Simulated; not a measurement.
Computed results, one entry a study.

**ScSI, from a guessed structure to a relaxed one**

It takes space group P4/nmm (No. 129, tetragonal). The conventional cell has a = 4.830 Å, b = 4.830 Å, c = 6.836 Å, α = 90.00°, β = 90.00°, γ = 90.00°. Nearest to I lie 4 Sc at 3.29 Å and 4 I at 3.42 Å. Nearest to Sc lie 4 S at 2.69 Å and 4 I at 3.29 Å. S has 4 Sc at 2.69 Å nearest. Farther neighbours and most contacts between anions are not listed.

```xyz
6
Lattice="4.8304 0.0000 0.0000 0.0000 4.8304 0.0000 0.0000 0.0000 6.8358" Properties=species:S:1:pos:R:3 pbc="T T T"
I     0.0000    0.0000    0.0000
I     2.4152    2.4152    0.0000
Sc    0.0000    2.4152    2.2270
Sc    2.4152    0.0000    4.6088
S     2.4152    2.4152    3.4179
S     0.0000    0.0000    3.4179
```

- method: DFT, PBE, plane-wave PAW, files of the set soft_1, scalar-relativistic, no spin, cell and ions relaxed at zero pressure; PAW set soft_1 (and 1 further level or step)
- program: unnamed code
- settings of one run: cutoff 420 eV, 6×6×4 k-mesh, Fermi-Dirac occupations, smearing width 0.05 eV, PAW set soft 1
- cost: 2 runs, 9.2 s in all on 4 threads of AMD EPYC 9B45 (Zen 5), shared host (the runs of this entry)
- notes: Bands cross the Fermi level, so it is a metal or semimetal at this level. Semilocal functionals can close a small real gap, so this isn’t settled for compounds with anions. Spin-orbit coupling is left out, which can matter for elements this heavy.
- space group, relaxed: P4/nmm
- conventional cell: a = 4.830, b = 4.830, c = 6.836 Å; α = 90.0°, β = 90.0°, γ = 90.0°
- volume per atom: 26.58 Å³ (guess 28.50)

ScSI relaxes to P4/nmm with a = 4.830, b = 4.830 and c = 6.836 Å. The guessed volume was 7 % too large.

## ScSI: relaxing a made-up structure

Symmetry: P4/nmm, No. 129, tetragonal system. The conventional cell has a = 4.832 Å, b = 4.832 Å, c = 6.832 Å, α = 90.00°, β = 90.00°, γ = 90.00°. Nearest to I lie 4 Sc at 3.28 Å and 4 I at 3.42 Å. Sc has 4 S at 2.69 Å and 4 I at 3.28 Å nearest. Nearest to S lie 4 Sc at 2.69 Å. Farther neighbours and most contacts between anions are not listed.

| Quantity | Value |
| --- | --- |
| method | DFT, PBE, plane-wave PAW, files of the set soft_1, scalar-relativistic, no spin, cell and ions relaxed at zero pressure; PAW set soft_1 (and 1 further level or step) |
| program | unnamed code |
| settings of one run | cutoff 420 eV, 5×5×4 k-mesh, Fermi-Dirac occupations, smearing width 0.05 eV, PAW set soft 1 |
| cost | 2 runs, 9.5 s in all on 4 threads of AMD EPYC 9B45 (Zen 5), shared host (the runs of this entry) |
| notes | Spin-orbit coupling is left out, which can matter for elements this heavy. |
| space group, relaxed | P4/nmm |
| conventional cell | a = 4.832, b = 4.832, c = 6.832 Å; α = 90.0°, β = 90.0°, γ = 90.0° |
| volume per atom | 26.58 Å³ (guess 34.13) |

ScSI relaxes to P4/nmm with a = 4.832, b = 4.832 and c = 6.832 Å. The guessed volume was 28 % too large.

[Logs are printed without paths, hosts, clocks, repeated set-up lines and the standing remarks that a program may print on its own settings, such as how far it seeks lower states.]

[Hosts, paths, dates, database ids (printed as entryN), source tags and the programs' standing remarks are cut or masked in the printed files.]
